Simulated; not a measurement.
# Current across vacuum gaps: Au(111) / 4.75 Å vacuum / Au(111) and others, part 2 of 2

Aim: how fast does the conductance fall with the vacuum gap, starting from Au(111) / 4.75 Å vacuum / Au(111)?

unnamed code; plane-wave DFT, LDA, PAW files; density and current solved under bias between two reservoirs (Landauer), atoms on ideal sites; PAW set soft_1.

So far, I/V at the lowest positive bias, per cell (G₀): step 2 (the sweep at 4.75 Å) 0.0498.

## (3) Gap of 6.5 Å, plane to plane (continued)

Cell area 7.202 Å². Table of current through one cell, I by bias:

| bias (V) | current through one cell, I (nA) |
| --- | --- |
| 0.000 | 0 |
| 0.600 | 49.9 |

I/V at 0.6 V is 0.001073 G0 per cell, against 0.04978 at 4.75 Å.

## (4) Gap of 3.25 Å, plane to plane

The electrodes are moved to 3.25 Å; the physical settings stay.

The cell differs from the one that the last finished run ended in (c 67.592 → 64.342 Å).

The input, input.yaml:

```yaml
crystal:
  lattice:
    - [2.8837582304, 0.0, 0.0]
    - [-1.4418791152, 2.4974078859, 0.0]
    - [0.0, 0.0, 64.3415747065]
  atoms:
    - { symbol: Au, position: [0.0, 0.0, 0.1087943531] }
    - { symbol: Au, position: [0.3333333333, 0.6666666667, 0.1453893346] }
    - { symbol: Au, position: [0.6666666667, 0.3333333333, 0.1819843161] }
    - { symbol: Au, position: [0.0, 0.0, 0.2185792976] }
    - { symbol: Au, position: [0.3333333333, 0.6666666667, 0.2551742791] }
    - { symbol: Au, position: [0.6666666667, 0.3333333333, 0.2917692606] }
    - { symbol: Au, position: [0.0, 0.0, 0.3283642421] }
    - { symbol: Au, position: [0.3333333333, 0.6666666667, 0.3649592236] }
    - { symbol: Au, position: [0.6666666667, 0.3333333333, 0.401554205] }
    - { symbol: Au, position: [0.0, 0.0, 0.4381491865] }
    - { symbol: Au, position: [0.3333333333, 0.6666666667, 0.474744168] }
    - { symbol: Au, position: [0.0, 0.0, 0.525255832] }
    - { symbol: Au, position: [0.3333333333, 0.6666666667, 0.5618508135] }
    - { symbol: Au, position: [0.6666666667, 0.3333333333, 0.598445795] }
    - { symbol: Au, position: [0.0, 0.0, 0.6350407764] }
    - { symbol: Au, position: [0.3333333333, 0.6666666667, 0.6716357579] }
    - { symbol: Au, position: [0.6666666667, 0.3333333333, 0.7082307394] }
    - { symbol: Au, position: [0.0, 0.0, 0.7448257209] }
    - { symbol: Au, position: [0.3333333333, 0.6666666667, 0.7814207024] }
    - { symbol: Au, position: [0.6666666667, 0.3333333333, 0.8180156839] }
    - { symbol: Au, position: [0.0, 0.0, 0.8546106654] }
    - { symbol: Au, position: [0.3333333333, 0.6666666667, 0.8912056469] }
kpoints:
  mp_grid: { grid: [8, 8, 1] }
hamiltonian:
  xc: lda
  pseudopotentials: { kind: paw, paw: { folder: soft_1 }, xc_functional: pbe }
scf:
  occupations: { method: fermi_dirac, width: 0.1 }
  max_iter: 80
output:
  current_voltage:
    leads: [[4, 5], [15, 16]]
    bias: [0.6]
    kmesh: [18, 18]
    de: 0.036
    electrode_ends: [10, 11]
  write_potential: true
  write_density: true
  volumetric_format: npy
```

Run with:

```sh
> dft run input.yaml --threads 4 --pin off --max-ram 15360MiB --backend cpu --events-out ev --progress --plain --runs-dir out
```

Numbers of over 12 decimals in the logs are rounded to 6 here.

The program printed:

```text
[...]
Crystal: 22 atoms, lattice volume = 463.383 Å³
Basis set: ecut = 420 eV, 9059 PW (Γ)
Bands: 251, of which v1, the nominal top of the filled ones, is band 209 counted from 1 (208 counted from 0)
Symmetry: 12 space group operations
[...]
k-points: 10 of 64
[...]
k-point 2: bands = [... 205 lower, 13.2966, 13.3082, 13.3779, 13.3979, 13.4016, 13.7865, 14.0253, 14.5020, ... 38 higher]
  k-point 9: bands = [... 205 lower, 17.3300, 17.5269, 17.5798, 17.5943, 17.6581, 17.9194, 17.9544, 18.0344, ... 38 higher]
--- Current–voltage curve ---
[...]
electrodes : end at 30.55 and 33.80 Å
  density    : 265 bands, filled at a thermal energy of 1.000e-1 eV; current at 300 K
[...]
At 0 V the conductance is 3.8342e-5 S, 5.3239e14 S/m².
[key lines of the parts left out:]
SCF converged after 9 iterations
Free energy (F): -283058.522437 eV
Fermi energy:    15.242736 eV
```

Run time: 2.2 min. Hardware: 4 threads of Intel Xeon Platinum 8375C at 2.90GHz (Ice Lake), shared host; peak memory 3.6 GiB; 8.2 min of CPU time.

This step gave:

```yaml
free_energy: -283058.5224 eV
energy_at_zero_smearing: -283058.3710 eV
fermi_energy: 15.24 eV
conductance_at_0_v: 5.32e14 S/m²
conductance_at_0_v_per_cell: 0.4949 G₀
current_at_0p6_v: 2.24e-5 A
voltage_drop_at_0p6_v: 0.4195 V
i_v_at_the_lowest_positive_bias_per_cell: 0.4818 G₀
```

Cell area 7.202 Å². Current through one cell, I against bias:

| bias (V) | current through one cell, I (μA) |
| --- | --- |
| 0.000 | 0 |
| 0.600 | 22.4 |

I/V at 0.6 V is 0.4818 G0 per cell, against 0.001073 at 6.5 Å.

By hand for the two widest gaps: β = ln(0.0498/0.00107) / (6.5 − 4.75) Å = 2.19 Å⁻¹, and ħ²β²/8m = 0.9525 eV Å² × β² = 4.58 eV.

## (5) Cost and result by level

Times are for 4 threads of Intel Xeon Platinum 8375C at 2.90GHz (Ice Lake), shared host. The series side by side:

| no. | gap (A, plane to plane) | I/V at the lowest positive bias, per cell (G₀) | current at 0.6 V (A) | time | memory (GiB) |
| --- | --- | --- | --- | --- | --- |
| 1 | 3.25 | 0.4818 | 2.24e-5 | 2.2 min | 3.6 |
| 2 | 4.75 | 0.04978 | 2.31e-6 | 2.2 min | 4.0 |
| 3 | 6.5 | 0.001073 | 4.99e-8 | 2.1 min | 3.7 |

The runs together. Table of transmission per spin at 0 V, zone mean by energy, zero at the Fermi level:

| energy (eV) | 3.25 | 4.75 | 6.5 |
| --- | --- | --- | --- |
| -0.288 | 0.480 | 0.0475 | 9.2e-4 |
| -0.252 | 0.48 | 0.0484 | 9.5e-4 |
| -0.216 | 0.480 | 0.0493 | 9.9e-4 |
| -0.180 | 0.481 | 0.0503 | 0.00103 |
| -0.144 | 0.482 | 0.0513 | 0.00106 |
| -0.108 | 0.485 | 0.0523 | 0.00111 |
| -0.072 | 0.487 | 0.0534 | 0.00115 |
| -0.036 | 0.491 | 0.0545 | 0.00120 |
| 0.000 | 0.495 | 0.0557 | 0.00124 |
| 0.036 | 0.499 | 0.0569 | 0.00129 |
| 0.072 | 0.503 | 0.0582 | 0.00134 |
| 0.108 | 0.508 | 0.0595 | 0.00139 |
| 0.144 | 0.513 | 0.0608 | 0.00144 |
| 0.180 | 0.517 | 0.0621 | 0.00148 |
| 0.216 | 0.521 | 0.0631 | 0.00149 |
| 0.252 | 0.522 | 0.0628 | 0.00147 |
| 0.288 | 0.513 | 0.0575 | 0.00139 |

## (6) Results

* I/V at 0.6 V, gap 3.25 Å: 0.4818 G0 per cell
* I/V at 0.6 V, gap 4.75 Å: 0.04978 G0 per cell
* I/V at 0.6 V, gap 6.5 Å: 0.001073 G0 per cell
* decay constant β over all gaps: 1.89 Å⁻¹
* decay constant β between the two widest gaps: 2.19 Å⁻¹
* apparent barrier ħ²β²/8m from the widest gaps: 4.58 eV

Between the two widest gaps the current (at 0.6 V) falls by a factor of 9.0 per ångström (β = 2.2 Å⁻¹), an apparent barrier of 4.6 eV. The gaps are counted from plane to plane of nuclei. Over all gaps β is 1.9 Å⁻¹, lower, since the current saturates towards contact (0.48 G0 per cell at 3.25 Å). An apparent barrier under the work function is expected while the two surface potentials overlap. At 0.6 V the share of the bias that falls between the cuts in the two leads rises from 70 % at 3.25 Å to 99.5 % at 6.5 Å. On every other k-point the current at 6.5 Å differs by up to 21 % (at 0.6 V), so the mesh isn't converged. Spin-orbit coupling is left out, which matters for Au.

[Logs are printed without paths, hosts, clocks, repeated set-up lines and the standing remarks that a program may print on its own settings, such as how far it seeks lower states.]

[Hosts, paths, dates, database ids (printed as entryN), source tags and the programs' standing remarks are cut or masked in the printed files.]
